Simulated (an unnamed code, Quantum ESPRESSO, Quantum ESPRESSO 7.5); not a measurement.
# honeycomb InP, 1 layer: simulated STM images

Aim: filled- and empty-state images of honeycomb InP, 1 layer in the Tersoff-Hamann picture.

Main program and level: Quantum ESPRESSO 7.5; plane-wave DFT, PBE, GBRV ultrasoft pseudopotentials (geometry and cross-check by the unnamed code with PAW datasets; geometry under PBE).

This is a report of a sequence of runs, with most program output left out.

### Step 1. The starting structure

The cell holds 2 atoms: 1 P and 1 In. Its edges and angles: a = 4.250 Å, b = 4.250 Å, c = 16.500 Å, α = 90.0°, β = 90.0°, γ = 120.0°. It derives from InP. Vacuum lies along c.

This sheet is a model structure: its symmetry is held, and its stability is not tested here.

### Step 2. Relaxation with the unnamed code

A relaxation in the unnamed code fixes the structure of this slab for the runs on it.

input.yaml reads:

```yaml
crystal:
  lattice:
    - [4.25, 0.0, 0.0]
    - [-2.125, 3.6806079661, 0.0]
    - [0.0, 0.0, 16.5]
  atoms:
    - { symbol: P, position: [0.6666666667, 0.3333333333, 0.4848484848] }
    - { symbol: In, position: [0.3333333333, 0.6666666667, 0.5151515152] }
kpoints:
  mp_grid: { grid: [6, 6, 1] }
hamiltonian:
  xc: pbe
scf:
  occupations: { method: fermi_dirac, width: 0.05 }
  convergence: { dr2_threshold: 1.0e-08 }
relax:
  f_tol: 0.02
output:
  write_potential: true
  write_density: true
  volumetric_format: npy
```

The run is started by

```
$ dft run input.yaml --threads 2 --pin off --max-ram 4096MiB --backend cpu --events-out ev --progress --plain --runs-dir out
```

It took 2.7 s on 2 threads of Intel Xeon 6975P-C (Granite Rapids), shared host; peak memory 0.48 GiB; 4.3 s of CPU time.

The steps of the relaxation:

```tsv
step	energy less that of the first step (eV)	largest force component (eV/Å)
1	0.0000	0.0278
2	-0.0002	0.0091
```

Forces are held to the 6 operations that the run works with; a distortion that breaks them can't arise in this run.

The relaxed structure:

```
P In
1.0
     4.25000    0.00000    0.00000
    -2.12500    3.68061    0.00000
     0.00000    0.00000   16.50000
P In
1 1
Direct
  0.66667 0.33333 0.48521
  0.33333 0.66667 0.51479
```

This step gave:

| Property | Result |
| --- | --- |
| free energy | -6353.1285 eV |
| Fermi energy | -2.365 eV |
| gap by band count | 0.9149 eV |
| symmetry operations | 6 |

### Step 3. Ground state

The faces differ, yet the run goes without a dipole correction: the window maps sit close to the surface, but its vacuum levels are no clean work functions.

Level of this step: plane-wave DFT, PBE, GBRV ultrasoft pseudopotentials (Quantum ESPRESSO 7.5).

scf.in reads:

```
&control
  prefix = 'scf'
  outdir = './out'
  pseudo_dir = './pseudo'
  calculation = 'scf'
  tprnfor = .true.
/
&system
  ibrav = 0
  nat = 2
  ntyp = 2
  ecutwfc = 40
  ecutrho = 200
  occupations = 'smearing'
  smearing = 'gaussian'
  degauss = 0.01
/
&electrons
  conv_thr = 1e-07
  mixing_beta = 0.4
  electron_maxstep = 120
  mixing_mode = 'local-TF'
/
ATOMIC_SPECIES
  P   30.9738  p_pbe_v1.5.uspp.F.UPF
  In  114.8180  in_pbe_v1.4.uspp.F.UPF
CELL_PARAMETERS angstrom
  4.25000000000932 0.00000000000000 0.00000000000000
  -2.12500000000466 3.68060796609193 0.00000000000000
  0.00000000000000 0.00000000000000 16.50000000000000
ATOMIC_POSITIONS crystal
  P   0.666666666667 0.333333333333 0.485209336853
  In  0.333333333333 0.666666666667 0.514790663147
K_POINTS automatic
  6 6 1 0 0 0
```

The run is started by

```
$ OMP_NUM_THREADS=1 mpirun -n 2 pw.x -nk 2 -in scf.in > scf.out
```

Numbers from this step:

```
free energy  : -2026.7607 eV
Fermi energy : -2.380 eV
```

Routines nest. By routine:

```tsv
routine	calls
PWSCF	1
electrons	1
sum_band	15
c_bands	15
mix_rho	15
cegterg	60
newd	16
h_psi	383
vloc_psi	383
fftw	5384
ffts	1745
init_run	1
fft	217
hinit0	1
```

### Step 4. Electrostatic potential

The electrostatic potential (plot_num = 11) is written and averaged over planes.

pot.in reads:

```
&inputpp
  prefix = 'scf'
  outdir = './out'
  filplot = 'pot.dat'
  plot_num = 11
/
```

The run is started by

```
$ OMP_NUM_THREADS=1 mpirun -n 2 pp.x -in pot.in > pot.out
```

This step gave:

```
slope of the potential above                                          : 0.07276 eV/Å
upper vacuum line continued to the top atoms, over the Fermi level    : 4.098 eV
slope of the potential below                                          : 0.07260 eV/Å
lower vacuum line continued to the bottom atoms, over the Fermi level : 5.261 eV
```

Electrostatic potential energy of an electron; zero at the Fermi level, which the smearing puts inside the gap. Table of potential energy, planar mean by z:

z (Å), potential energy, planar mean (eV) and a bar from the least value:
```
        0        4.7 #############################
        1        4.8 ##############################
        2        4.8 ##############################
        3        4.9 ##############################
        4        5.0 ##############################
        5        5.0 ##############################
        6        5.0 ##############################
        7        2.9 ###########################
        8      -13.6 
        9       -5.0 ##############
       10        3.5 ############################
       11        4.2 #############################
       12        4.3 #############################
       13        4.4 #############################
       14        4.5 #############################
       15        4.6 #############################
       16        4.6 #############################
```

The vacuum slopes by 73 meV/Å, alike on both sides: the field of the images of an uncorrected polar slab, so these levels are no clean work functions.

### Step 5. Denser mesh at fixed density

An energy window needs more k-points and empty bands than the ground state, and tightly converged tails in the vacuum.

nscf.in, as its differences from the input of step 3:

```diff
@@ -1,7 +1,6 @@
 &control
-  prefix = 'scf'
+  prefix = 'nscf'
   outdir = './out'
   pseudo_dir = './pseudo'
-  calculation = 'scf'
-  tprnfor = .true.
+  calculation = 'nscf'
 /
@@ -16,5 +15,6 @@
   degauss = 0.01
+  nbnd = 16
 /
 &electrons
-  conv_thr = 1e-07
+  conv_thr = 1e-09
   mixing_beta = 0.4
@@ -22,2 +22,3 @@
   mixing_mode = 'local-TF'
+  diago_full_acc = .true.
 /
@@ -34,2 +35,2 @@
 K_POINTS automatic
-  6 6 1 0 0 0
+  18 18 1 0 0 0
```

The run is started by

```
$ cp -r out/scf.save out/nscf.save
$ cp out/scf.xml out/nscf.xml
$ OMP_NUM_THREADS=1 mpirun -n 2 pw.x -nk 1 -in nscf.in > nscf.out
```

Numbers from this step:

| Item | Value |
| --- | --- |
| Fermi energy | -2.376 eV |

Routines nest. By routine:

```tsv
routine	calls
PWSCF	1
electrons	1
c_bands	1
cegterg	161
h_psi	3105
vloc_psi	3105
fftw	69346
h_psi:calbec	3105
calbec	3105
add_vuspsi	3105
s_psi	3105
init_run	1
cdiaghg	2944
hinit0	1
```

### Step 6. States from -1 to 0 eV

plot_num = 10 sums |ψ|² between emin and emax. In the Tersoff-Hamann picture the current is taken as proportional to this sum, best at low bias; filled states show at negative sample bias.

ildos0.in reads:

```
&inputpp
  prefix = 'nscf'
  outdir = './out'
  filplot = 'ildos0.dat'
  plot_num = 10
  emin = -3.3758
  emax = -2.3758
/
```

The run is started by

```
$ OMP_NUM_THREADS=1 mpirun -n 2 pp.x -in ildos0.in > ildos0.out
```

This step gave:

| Item | Value |
| --- | --- |
| corrugation, -1 to 0 eV, current set at 3.5 Å | 0.7659 Å |
| decay constant κ of the states from -1 to 0 eV (the density falls as exp(−2κz)) | 1.299 Å⁻¹ |

Window -1 to 0 eV. The planar mean of the window's density by height over the top atom:

```tsv
height over the top atom (Å)	planar mean of the window's density (e/Å³)
1.50	0.00540
1.70	0.00353
1.90	0.00225
2.10	0.00141
2.30	8.8e-4
2.50	5.4e-4
2.70	3.3e-4
2.90	2.0e-4
3.10	1.2e-4
3.30	7.0e-5
3.50	4.1e-5
3.70	2.4e-5
3.90	1.4e-5
4.10	8.3e-6
4.30	4.8e-6
4.50	2.8e-6
4.70	1.6e-6
4.90	9.3e-7
```

Density over a1 and a2. Window -1 to 0 eV about the Fermi level; constant height, 2.5 Å over the top atom.

Ten even steps from '_' (0.10 × 1e-3 e/Å³) to '@' (1.00 × 1e-3 e/Å³), each cell a mean:
```
________....::::--====++++********++++==----::::....________
______....::::----====++++++++++++++====--::::....__________
__......::::----====++++++++++++++====----::::......________
......::::----====++++++++++++++====------::::..............
::::::------====++++++++++++++++====------::::::::::......::
--------======++++++++++++++++++======----------::::::::::::
==========++++++++++++++++++++++============--------------==
++++++++++++++++++++++++++++++++++++++++====================
++++++++++++++++++++++++++++++++++++++++++++**********++++++
****++++++++++++++++++++++++++************##########********
****++++++++++++++++++++++++******########%%%%%%%%########**
****++++++==========++++++****######%%%%%%%%%%%%%%%%%%####**
++++++================++++****##%%%%%%@@@@@@@@@@@@%%%%####**
++====------------====++++**####%%@@@@@@@@@@@@@@%%%%####**++
==----------------====++****##%%%%@@@@@@@@@@@@@@%%####**++++
----::::::::::::----==++****##%%@@@@@@@@@@@@@@%%####**++====
::::........::::----==++**####%%%%@@@@@@@@%%%%##****++==----
..............::----==++**####%%%%%%@@%%%%####**++====--::::
..________....::::--==++****##%%%%%%%%%%##****++==----::....
__________....::::--==++****############**++++==--::::....__
__________....::----==++******######****++====--::::..______
__________....::--====++++**********++++==----::....________
```
Columns: a1 from 0 to 0.975; rows upwards: a2 from 0 to 0.975.

Density over a1 and a2. Window -1 to 0 eV about the Fermi level; constant height, 3.5 Å over the top atom.

Ten even steps from '_' (1.27 × 1e-5 e/Å³) to '@' (7.12 × 1e-5 e/Å³), each cell a mean:
```
________....::----====++++********++++====--::::....________
______....::::----====++++++++++++++====----::....__________
__......::::----====++++++++++++++====----::::......________
....::::::----====++++++++++++++====------::::::............
::::--------======++++++++++++++====--------::::::::::::::::
------==========++++++++++++++========----------------------
==========++++++++++++++++++++++==================--========
++++++++++++++++++++++++++++++++++++++++++++++++++++++++++++
++++++++++++++++++++++++++++++++++++**++******************++
****++++++++++++++++++++++++++**********##############******
****++++++++++++++++++++++++****##########%%%%%%%%##########
****++++============++++++****######%%%%%%%%%%%%%%%%%%######
**++++================++++**####%%%%%%@@@@@@@@@@%%%%%%####**
++======--------======++****####%%%%@@@@@@@@@@@@%%%%####****
====--------------====++****##%%%%@@@@@@@@@@@@@@%%%%##**++++
----::::::::::----====++**####%%%%@@@@@@@@@@@@%%####**++++==
::::::....::::::--====++**####%%%%@@@@@@@@%%%%####**++==----
............::::--====++**####%%%%%%%%%%%%%%##**++++==--::::
..______......::----==++**####%%%%%%%%%%####**++====--::....
__________....::--====++****############****++==----::....__
__________....::--====++****########****++++==--::::..______
__________....::--====++**************++====--::::....______
```
Columns: a1 from 0 to 0.975; rows upwards: a2 from 0 to 0.975.

Tip height over the top atom over a1 and a2. Window -1 to 0 eV about the Fermi level; constant current, set by the mean density at 3.5 Å.

Values in Å, 12 rows by 16 columns, each cell a mean:
```
3.01 3.11 3.23 3.34 3.44 3.49 3.54 3.55 3.55 3.52 3.47 3.39 3.29 3.18 3.06 2.99
3.18 3.25 3.33 3.40 3.47 3.51 3.53 3.53 3.51 3.48 3.42 3.35 3.27 3.20 3.14 3.13
3.35 3.38 3.42 3.47 3.50 3.52 3.53 3.52 3.50 3.47 3.42 3.38 3.34 3.31 3.30 3.31
3.46 3.48 3.50 3.51 3.53 3.53 3.53 3.52 3.51 3.49 3.47 3.46 3.45 3.45 3.45 3.45
3.54 3.53 3.52 3.53 3.53 3.53 3.53 3.53 3.53 3.54 3.55 3.55 3.56 3.55 3.55 3.55
3.57 3.54 3.53 3.52 3.52 3.52 3.53 3.55 3.58 3.60 3.61 3.63 3.63 3.62 3.61 3.59
3.56 3.52 3.49 3.48 3.49 3.50 3.54 3.58 3.62 3.64 3.67 3.67 3.67 3.66 3.63 3.60
3.51 3.46 3.42 3.42 3.45 3.49 3.55 3.60 3.65 3.68 3.69 3.69 3.68 3.65 3.61 3.56
3.41 3.35 3.33 3.35 3.42 3.49 3.56 3.62 3.66 3.68 3.69 3.68 3.65 3.61 3.55 3.48
3.26 3.21 3.23 3.31 3.40 3.48 3.56 3.62 3.65 3.67 3.66 3.64 3.59 3.53 3.44 3.35
3.08 3.08 3.16 3.27 3.39 3.48 3.56 3.60 3.63 3.63 3.61 3.57 3.50 3.41 3.29 3.18
2.96 3.02 3.16 3.29 3.41 3.49 3.55 3.58 3.59 3.58 3.54 3.48 3.39 3.28 3.13 3.01
```
Columns: a1 from 0 to 0.975; rows upwards: a2 from 0 to 0.975.

Density of the states in the window in the ca plane at fractional y = 0.333, with atoms of P within 0.2 Å of it.

Values in Å⁻³, 6 rows by 16 columns, each cell a mean:
```
0.00 0.00 0.00 0.00 0.00 0.00 0.02 0.04 0.04 0.02 0.00 0.00 0.00 0.00 0.00 0.00
0.00 0.00 0.00 0.00 0.00 0.00 0.06 0.14 0.10 0.03 0.00 0.00 0.00 0.00 0.00 0.00
0.00 0.00 0.00 0.00 0.00 0.00 0.05 0.11 0.08 0.03 0.00 0.00 0.00 0.00 0.00 0.00
0.00 0.00 0.00 0.00 0.00 0.00 0.01 0.02 0.02 0.01 0.00 0.00 0.00 0.00 0.00 0.00
0.00 0.00 0.00 0.00 0.00 0.00 0.00 0.00 0.01 0.01 0.00 0.00 0.00 0.00 0.00 0.00
0.00 0.00 0.00 0.00 0.00 0.00 0.00 0.01 0.01 0.01 0.00 0.00 0.00 0.00 0.00 0.00
```
Columns run along c (16.5 Å), rows up along a (4.3 Å). Atoms in or near the plane, at fractional coordinates: P at (0.49, 0.67).

Shared out to the nearest atoms, the density of the states in the window has 80 % on P; its largest share on one atom is 80 % (P1), so it takes 1 of the 2 atoms to pass 80 %.

(Part 1 of 2 ends here.)

[Logs are printed without paths, hosts, clocks, repeated set-up lines and the standing remarks that a program may print on its own settings, such as how far it seeks lower states.]

[Hosts, paths, dates, database ids (printed as entryN), source tags and the programs' standing remarks are cut or masked in the printed files.]

[Maps of the electrostatic potential energy from the unnamed code leave out the sawtooth potential of an applied field or a dipole correction, so their vacuum need not be flat; planar profiles and work functions include it.]
